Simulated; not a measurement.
# BeTe (model cell, started as NiAs type): a soft mode frozen in

Wanted: the energy along a soft mode of BeTe (model cell, started as NiAs type) and the structure at the end.

Method: DFT PBEsol, scalar-relativistic, plane waves, PAW; PAW set soft_1.

Report form: the programs' logs are mostly left out.

The structure was built from a prototype and need not be the compound's stable phase.

### Step 1. The starting structure

Symmetry: P6_3/mmc, No. 194, hexagonal system. Conventional cell: a = 3.804 Å, b = 3.804 Å, c = 5.971 Å, α = 90.00°, β = 90.00°, γ = 120.00°. Nearest to Be lie 6 Te at 2.66 Å. Nearest to Te lie 6 Be at 2.66 Å. Farther neighbours and most contacts between anions are not listed.

### Step 2. Response at finite wavevector

The cell comes from relaxations at this level that are not shown. Stability and thermal properties need the whole zone. Linear response on a 3×3×2 q mesh gives force constants as far as a supercell of that size would.

Contents of input.yaml:

```yaml
crystal:
  lattice:
    - [3.8041549245, 3.0095e-06, 0.0]
    - [-1.9020800686, 3.2944932997, 0.0]
    - [0.0, 0.0, 5.9705706209]
  atoms:
    - { symbol: Be, position: [0.0, 0.0, 0.0] }
    - { symbol: Be, position: [0.0, 0.0, 0.5] }
    - { symbol: Te, position: [0.3333333333, 0.6666666667, 0.25] }
    - { symbol: Te, position: [0.6666666667, 0.3333333333, 0.75] }
kpoints:
  mp_grid: { grid: [12, 12, 8] }
hamiltonian:
  xc: pbesol
  pseudopotentials: { kind: paw, paw: { folder: soft_1 }, xc_functional: pbe }
scf:
  occupations: { method: methfessel_paxton, width: 0.2 }
output:
  eigenvalues: true
phonons:
  method: dfpt
  qmesh: [3, 3, 2]
  temperatures: { t_max: 1000, t_step: 50 }
  qpath:
    path:
      - [[0.0, 0.0, 0.0], [0.5, 0.0, 0.0], [0.33333333, 0.33333333, 0.0], [0.0, 0.0, 0.0], [0.0, 0.0, 0.5], [0.5, 0.0, 0.5], [0.33333333, 0.33333333, 0.5], [0.0, 0.0, 0.5]]
      - [[0.5, 0.0, 0.5], [0.5, 0.0, 0.0]]
      - [[0.33333333, 0.33333333, 0.5], [0.33333333, 0.33333333, 0.0]]
    npoints: 10
```

On the command line:

```console
$ dft run input.yaml --threads 4 --pin off --max-ram 10240MiB --backend cpu --events-out ev --progress --plain --runs-dir out
```

Wall time 12 min (4 threads of Arm Neoverse V1, shared host); peak memory 4.4 GiB.

Numbers from this step:

* volume per atom: 18.71 Å³
* gap on the k-mesh: 0 eV
* sum-rule residual before enforcement: 6.52e-5 eV/Å²
* lowest frequency on the path: -177.7 cm⁻¹
* point group: 6/mmm
* highest frequency on the path or at a solved wavevector: 400 cm⁻¹
* highest optical mode at the zone centre (no LO-TO term): 379.4 cm⁻¹
* lowest optical zone-centre mode: -177.7 cm⁻¹
* lowest mode on the q mesh (acoustic modes at Γ apart): -177.7 cm⁻¹

Frequencies (cm⁻¹) solved at each irreducible wavevector; negative means imaginary. Frequencies by wavevector, by row:

| q in reciprocal lattice units | star | mode 1 | mode 2 | mode 3 | mode 4 | mode 10 | mode 11 | mode 12 |
| --- | --- | --- | --- | --- | --- | --- | --- | --- |
| 0 0 0 | 1 | -177.7 | 0 | 0 | 0 | 230.4 | 230.4 | 379.4 |
| 0 0 -0.5 | 1 | 38 | 38 | 38 | 38 | 223.6 | 314.2 | 314.2 |
| 0 0.3333 0 | 6 | -138.4 | 51.6 | 55.4 | 72 | 213.5 | 220 | 378 |
| 0 0.3333 -0.5 | 6 | 62 | 62 | 83.3 | 83.3 | 207.9 | 281.1 | 281.1 |
| 0.3333 0.3333 0 | 2 | -115.5 | -71.5 | 94.6 | 94.6 | 229.5 | 254.1 | 254.1 |
| 0.3333 0.3333 -0.5 | 2 | -58.2 | -58.2 | 60.5 | 60.5 | 196.9 | 331.2 | 331.2 |

Interpolated from a 3×3×2 q mesh. Phonon branches along the path, in cm⁻¹:

| point | branch 1 | branch 2 | branch 3 | branch 4 | branch 9 | branch 10 | branch 11 | branch 12 |
| --- | --- | --- | --- | --- | --- | --- | --- | --- |
| Γ | -178 | 0 | 0 | 0 | 149 | 230 | 230 | 379 |
| halfway | -148 | 39 | 48 | 84 | 177 | 229 | 270 | 349 |
| M | -134 | -66 | 44 | 59 | 190 | 228 | 228 | 400 |
| halfway | -124 | -70 | 82 | 96 | 199 | 227 | 229 | 354 |
| K | -116 | -72 | 95 | 95 | 230 | 230 | 254 | 254 |
| halfway | -140 | 42 | 46 | 82 | 192 | 210 | 286 | 337 |
| Γ | -178 | 0 | 0 | 0 | 149 | 230 | 230 | 379 |
| halfway | 25 | 25 | 49 | 49 | 169 | 235 | 235 | 374 |
| A | 38 | 38 | 38 | 38 | 224 | 224 | 314 | 314 |
| halfway | 70 | 70 | 70 | 70 | 211 | 211 | 272 | 272 |
| L | -71 | -71 | 72 | 72 | 208 | 208 | 296 | 296 |
| halfway | -62 | -62 | 65 | 65 | 200 | 200 | 316 | 316 |
| H | -58 | -58 | 61 | 61 | 197 | 197 | 331 | 331 |
| halfway | 64 | 64 | 77 | 77 | 203 | 203 | 281 | 281 |
| A | 38 | 38 | 38 | 38 | 224 | 224 | 314 | 314 |
| jump to L | -71 | -71 | 72 | 72 | 208 | 208 | 296 | 296 |
| halfway | -96 | -69 | 71 | 76 | 194 | 223 | 239 | 370 |
| M | -134 | -66 | 44 | 59 | 190 | 228 | 228 | 400 |
| jump to H | -58 | -58 | 61 | 61 | 197 | 197 | 331 | 331 |
| halfway | -99 | -54 | 77 | 77 | 200 | 200 | 304 | 304 |
| K | -116 | -72 | 95 | 95 | 230 | 230 | 254 | 254 |

Symmetry leaves 6 wavevectors to solve. The lowest mode among them, the acoustic zeros apart, lies at Γ and is imaginary, 177.7i cm⁻¹, so the energy falls along it.

### Step 3. The mode frozen in, largest atomic shift 0 Å

The mode followed lies at Γ with frequency 177.7i cm⁻¹, the softest among the wavevectors solved. At small amplitude the distorted cell has space group no. 186 by a symmetry search on the positions. The undistorted cell that holds it gives the zero of energy on the same k mesh.

input.yaml, the sections that differ from step 2:

```yaml
output:
  forces: true
  stress: true
  eigenvalues: true
# crystal, kpoints, hamiltonian, scf: as in step 2
# phonons: removed
```

The job ended after 2.1 s (4 threads; peak memory 0.39 GiB; 7.7 s of CPU time).

Numbers from this step:

```
pressure                         : -0.002322 GPa
energy from the undistorted cell : 0 meV/atom
```

The run ends at a pressure of 0.00 GPa.

### Step 4. The mode frozen in, largest atomic shift 0.45 Å

The atoms are moved along the unstable eigenvector, the largest shift by 0.45 Å, with the cell fixed.

input.yaml, the sections that differ from step 3:

```yaml
crystal:
  lattice:
    - [3.8041549245, 3.0095e-06, 0.0]
    - [-1.9020800686, 3.2944932997, 0.0]
    - [0.0, 0.0, 5.9705706209]
  atoms:
    - { symbol: Be, position: [0.0, 0.0, 0.0753696805] }
    - { symbol: Be, position: [0.0, 0.0, 0.5753696805] }
    - { symbol: Te, position: [0.3333333333, 0.6666666667, 0.2446767605] }
    - { symbol: Te, position: [0.6666666667, 0.3333333333, 0.7446767605] }
# kpoints, hamiltonian, scf, output: as in step 3
```

Run time: 4 s. Hardware: 4 threads; peak memory 0.45 GiB; 15 s of CPU time.

Numbers from this step:

```
pressure                         : 3.978 GPa
energy from the undistorted cell : -27.63 meV/atom
```

The energy, extrapolated to zero smearing, is -27.63 meV/atom against the undistorted cell.

The run ends at a pressure of 3.98 GPa, with forces up to 0.025 eV/Å.

### Step 5. Energy along the mode, all amplitudes (two of the runs are shown above)

An imaginary frequency means negative curvature, so the energy should fall and then rise again as anharmonic terms take over.

Numbers from this step:

* depth at the lowest point sampled: 27.63 meV/atom
* largest atomic shift at that point: 0.45 Å

The energy from the parent by largest atomic shift:

| largest atomic shift (Å) | energy from the parent (meV/atom) |
| --- | --- |
| 0.000 | 0 |
| 0.040 | -0.444 |
| 0.080 | -1.75 |
| 0.140 | -5.18 |
| 0.220 | -11.8 |
| 0.320 | -20.9 |
| 0.450 | -27.6 |
| 0.600 | -21.0 |

Displacement at unit largest shift by atom:

| atom | x (Å) | y (Å) | z (Å) | size |
| --- | --- | --- | --- | --- |
| Be1 | 0.00 | 0.00 | 1.00 | 1.00 |
| Be2 | 0.00 | 0.00 | 1.00 | 1.00 |
| Te3 | 0.00 | 0.00 | -0.07 | 0.07 |
| Te4 | 0.00 | 0.00 | -0.07 | 0.07 |

The lowest of the steps tried is at 0.45 Å, 27.6 meV/atom below the parent; the bottom of the well need not coincide with a step.

### Step 6. Relaxation from the frozen mode

Starting from the lowest point found, all atoms and the cell are let go, so that strain and other modes of the same symmetry can join in.

input.yaml: that of step 4 with these lines changed.

```diff
@@ -21 +21,6 @@
   eigenvalues: true
+relax:
+  adjacent_minimum: "off"
+  f_tol: 0.002
+  max_steps: 120
+  cell: { stress_tol: 0.03 }
```

Run time: 79 s. Hardware: 4 threads; peak memory 0.52 GiB.

Step by step:

| step | energy less that of the first step (eV) | largest force component (eV/Å) | pressure (GPa) | volume (Å³) |
| --- | --- | --- | --- | --- |
| 1 | 0.0000 | 0.0248 | 3.98 | 74.83 |
| 2 | -0.0952 | 0.2650 | -0.91 | 82.02 |
| 3 | -0.1280 | 0.2661 | -1.01 | 83.81 |
| 4 | -0.1591 | 0.2569 | -0.95 | 85.41 |
| 5 | -0.2037 | 0.2264 | -0.68 | 87.53 |
| 6 | -0.3040 | 0.0840 | 0.57 | 92.07 |
| 7 | -0.3491 | 0.0137 | 0.45 | 97.02 |
| 8 | -0.3512 | 0.0126 | -0.53 | 100.17 |
| 9 | -0.3528 | 0.0047 | 0.04 | 99.11 |
| 10 | -0.3528 | 0.0032 | 0.00 | 99.12 |
| 11 | -0.3529 | 0.0003 | 0.00 | 99.12 |
| 12* | -0.3796 | 0.0003 | 0.48 | 99.12 |
| 13 | -0.3938 | 0.0006 | 0.29 | 101.90 |
| 14 | -0.4043 | 0.0007 | 0.04 | 106.42 |
| 15 | -0.4052 | 0.0007 | 0.02 | 107.98 |
| 16 | -0.4052 | 0.0005 | 0.00 | 108.52 |
| 17* | -0.4064 | 0.0004 | 0.00 | 108.52 |

Relaxation steps marked * repeat the geometry before them on a plane-wave basis chosen anew for their cell, so energy and pressure can jump there.

The run keeps the 12 symmetry operations that it works with, so distortions that break them were not tested.

| cell as run | before | after | change |
| --- | --- | --- | --- |
| a (Å) | 3.804 | 3.992 | +4.9 % |
| b (Å) | 3.804 | 3.992 | +4.9 % |
| c (Å) | 5.971 | 7.864 | +31.7 % |
| volume (Å³/atom) | 18.71 | 27.13 | +45.0 % |

The atoms that moved most (Å, as changes of fractional coordinates times the final cell):

| atom | dx | dy | dz | length |
| --- | --- | --- | --- | --- |
| Te4 | 0.000 | 0.000 | -0.580 | 0.580 |
| Be2 | 0.000 | 0.000 | 0.580 | 0.580 |
| Be1 | 0.000 | 0.000 | 0.580 | 0.580 |
| Te3 | 0.000 | 0.000 | -0.580 | 0.580 |

This step gave:

```yaml
pressure: 4.52e-4 GPa
volume_per_atom: 27.13 Å³
gap_on_the_k_mesh: 1.616 eV
```

The distorted start has space group P6_3mc; the relaxation ends in P6_3mc.

### Step 7. The new phase in its own primitive cell

The relaxed structure is symmetrised, reduced to its primitive cell and relaxed tightly, as its phonons need.

input.yaml, the sections that differ from step 6:

```yaml
crystal:
  lattice:
    - [3.9918108551, 0.0, 0.0]
    - [-1.9959054276, 3.4570096076, 0.0]
    - [0.0, 0.0, 7.8638019262]
  atoms:
    - { symbol: Be, position: [0.0, 0.0, 0.1491136216] }
    - { symbol: Be, position: [0.0, 0.0, 0.6491136216] }
    - { symbol: Te, position: [0.3333333333, 0.6666666667, 0.1709328194] }
    - { symbol: Te, position: [0.6666666667, 0.3333333333, 0.6709328194] }
kpoints:
  mp_grid: { grid: [9, 9, 4] }
scf:
  occupations: { method: fixed }
relax:
  adjacent_minimum: "off"
  f_tol: 0.001
  max_steps: 60
  cell: { stress_tol: 0.01 }
# hamiltonian, output: as in step 6
```

Run time: 5.5 s. Hardware: 4 threads; peak memory 0.38 GiB.

Little changed from the start: no atom moved by 0.005 Å and no cell edge by 0.1 %.

Numbers from this step:

| Item | Value |
| --- | --- |
| pressure | 9.57e-4 GPa |
| gap on the k-mesh | 1.604 eV |
| direct gap on mesh | 1.963 eV |

The largest force component left is 0.35 meV/Å and the pressure is 0.001 GPa, within the tolerances set. The cell now holds 27.13 Å³/atom.

### Step 8. Modes of the new phase, k-mesh 9×9×4, occupations fixed

A relaxed structure may still be a saddle point, so its zone-centre modes are computed. The response to a homogeneous field gives the Born charges and the dielectric tensor, and its change with displacement the Raman tensors.

input.yaml: that of step 7 with these lines changed.

```diff
@@ -18,9 +18,7 @@
 output:
-  forces: true
-  stress: true
   eigenvalues: true
-relax:
-  adjacent_minimum: "off"
-  f_tol: 0.001
-  max_steps: 60
-  cell: { stress_tol: 0.01 }
+phonons:
+  method: dfpt
+  dielectric: true
+  rigid_motions: translations
+  raman: true
```

Elapsed: 7.3 min, on 4 threads; peak memory 2.3 GiB.

This step gave:

```yaml
sum_rule_residual_before_enforcement: 2.93e-5 eV/Å²
miss_of_the_charge_sum_rule: 0.008763 e
estimated_error_of_the_dielectric_tensor: 0.03081
estimated_error_of_the_born_charges: 0.01990 e
point_group: 6mm
highest_optical_mode_at_the_zone_centre_no_lo_to_term: 585.8 cm⁻¹
lowest_optical_zone_centre_mode: 19.39 cm⁻¹
mean_high_frequency_dielectric_constant: 6.398
largest_born_charge_third_of_the_trace: 1.446 e
mean_static_dielectric_constant: 8.719
top_of_the_zone_centre_spectrum_with_the_field: 630.5 cm⁻¹
```

Patterns of degenerate modes are one choice out of their space. The modes at Γ (shares of kinetic energy by element, %):

| mode | frequency (cm⁻¹) | symmetry | Be % | Te % |
| --- | --- | --- | --- | --- |
| 1 | 0.0 | acoustic | 7 | 93 |
| 2 | 0.0 | acoustic | 7 | 93 |
| 3 | 0.0 | acoustic | 7 | 93 |
| 4 | 19.4 | E2 | 7 | 93 |
| 5 | 19.4 | E2 | 7 | 93 |
| 6 | 40.7 | B1 | 1 | 99 |
| 7 | 63.7 | A1 | 93 | 7 |
| 8 | 86.1 | B1 | 99 | 1 |
| 9 | 584.2 | E1 | 93 | 7 |
| 10 | 584.2 | E1 | 93 | 7 |
| 11 | 585.8 | E2 | 93 | 7 |
| 12 | 585.8 | E2 | 93 | 7 |

Displacements in mode 5 (19.4 cm⁻¹), the largest set to 1:
```
Be1  1.00  0.36  0.00
Be2 -1.00 -0.36  0.00
Te3  0.98  0.35  0.00
Te4 -0.98 -0.35  0.00
```

Displacements in mode 9 (584.2 cm⁻¹), the largest set to 1:
```
Be1  0.00  1.00  0.00
Be2  0.00  1.00  0.00
Te3  0.00 -0.07  0.00
Te4  0.00 -0.07  0.00
```

Optical modes at the zone centre, without and with the macroscopic field of the longitudinal modes; each column is sorted by frequency, so a row need not hold one and the same mode. Modes with and without the field, by row:

| rank among optical modes | no field (cm⁻¹) | q along (1, 0, 0) (cm⁻¹) | q along (0, 0, 1) (cm⁻¹) |
| --- | --- | --- | --- |
| 1 | 19.4 | 19.4 | 19.4 |
| 2 | 19.4 | 19.4 | 19.4 |
| 3 | 40.7 | 40.7 | 40.7 |
| 4 | 63.7 | 63.7 | 86.1 |
| 5 | 86.1 | 86.1 | 90.6 |
| 6 | 584.2 | 584.2 | 584.2 |
| 7 | 584.2 | 585.8 | 584.2 |
| 8 | 585.8 | 585.8 | 585.8 |
| 9 | 585.8 | 630.5 | 585.8 |

Born charge (rows field, columns displacement) (e), principal values of the symmetric part by kind of site:

| atom | atoms with these values | low | middle | high | mean |
| --- | --- | --- | --- | --- | --- |
| Be1 | 2 | 0.41 | 1.96 | 1.96 | 1.45 |
| Te3 | 2 | -1.96 | -1.96 | -0.41 | -1.45 |

In full for Te3:

```
-1.96  0.00  0.00
 0.00 -1.96  0.00
 0.00  0.00 -0.41
```

High-frequency dielectric tensor:

```
7.38 0.00 0.00
0.00 7.38 0.00
0.00 0.00 4.43
```

Static dielectric tensor (ions relaxed, fixed cell):

```
8.60 0.00 0.00
0.00 8.60 0.00
0.00 0.00 8.96
```

Transverse modes. Lines of the infrared spectrum (strongest = 100):

| position (cm⁻¹) | relative intensity |
| --- | --- |
| 19 | 0.0 |
| 41 | 0.0 |
| 64 | 2.2 |
| 86 | 0.0 |
| 584 | 100 |
| 586 | 0.0 |

Activity x (w_L - w)^4 (n + 1)/w, 532 nm, 300 K; the tensors are static ones, while 532 nm light lies above the computed direct gap, where resonance would change the heights; modes without the macroscopic field alone. Raman lines, with heights relative to the strongest:

| position (cm⁻¹) | relative intensity |
| --- | --- |
| 19 | 96 |
| 41 | 0.0 |
| 64 | 100 |
| 86 | 0.0 |
| 584 | 0.2 |
| 586 | 10 |

Before it was imposed, the acoustic sum rule was missed by 2.9e-5 eV/Å² and the charge sum rule by 0.0088 e. Small misses are needed for a sound result but don't prove that mesh and cutoff are converged. The lowest optical mode is real, 19.4 cm⁻¹.

### Step 9. Outcome

```
unstable mode of the parent                                                      : q = (0, 0, 0), 178i cm⁻¹
depth at the lowest point sampled                                                : 27.6 meV/atom
largest atomic shift at that point                                               : 0.45 Å
space group reached (within 0.01 Å)                                              : P6_3mc
energy gained over the parent (first relaxation, on the mesh of the frozen mode) : 129 meV/atom
volume per atom, phase reached                                                   : 27.1 Å³
gap on the k-mesh, phase reached                                                 : 1.60 eV
lowest optical zone-centre mode, phase reached                                   : 19.4 cm⁻¹
highest optical mode at the zone centre (no LO-TO term), phase reached           : 586 cm⁻¹
```

Along this mode the structure falls into P6_3mc, 129 meV/atom below the parent. At the parent's cell the well is 27.63 meV/atom deep on the steps tried, with its lowest point at a shift of 0.45 Å. Relaxing atoms and cell changes the gain by +101.67 meV/atom against the lowest step (energies at zero smearing). Most of the total comes from this relaxation. The new phase has no imaginary mode at the zone centre of its cell; other wavevectors were not checked. Each path keeps the symmetry of its pattern, so a lower phase may lie along a pattern not tried. With no gap, or one that is small against the smearing, the frequencies hang on the k mesh and the smearing, most of all near Kohn anomalies. Spin-orbit coupling is left out, which can matter for the heavy elements here. The PAW files were made for PBE and serve the other functionals too. A phonon run warned that its eigensolver left some bands unconverged in a pass. The starting cell was built on a prototype and not taken from a measurement, so the phase need not exist.

[Logs are printed without paths, hosts, clocks, repeated set-up lines and the standing remarks that a program may print on its own settings, such as how far it seeks lower states.]

[Hosts, paths, dates, database ids (printed as entryN), source tags and the programs' standing remarks are cut or masked in the printed files.]
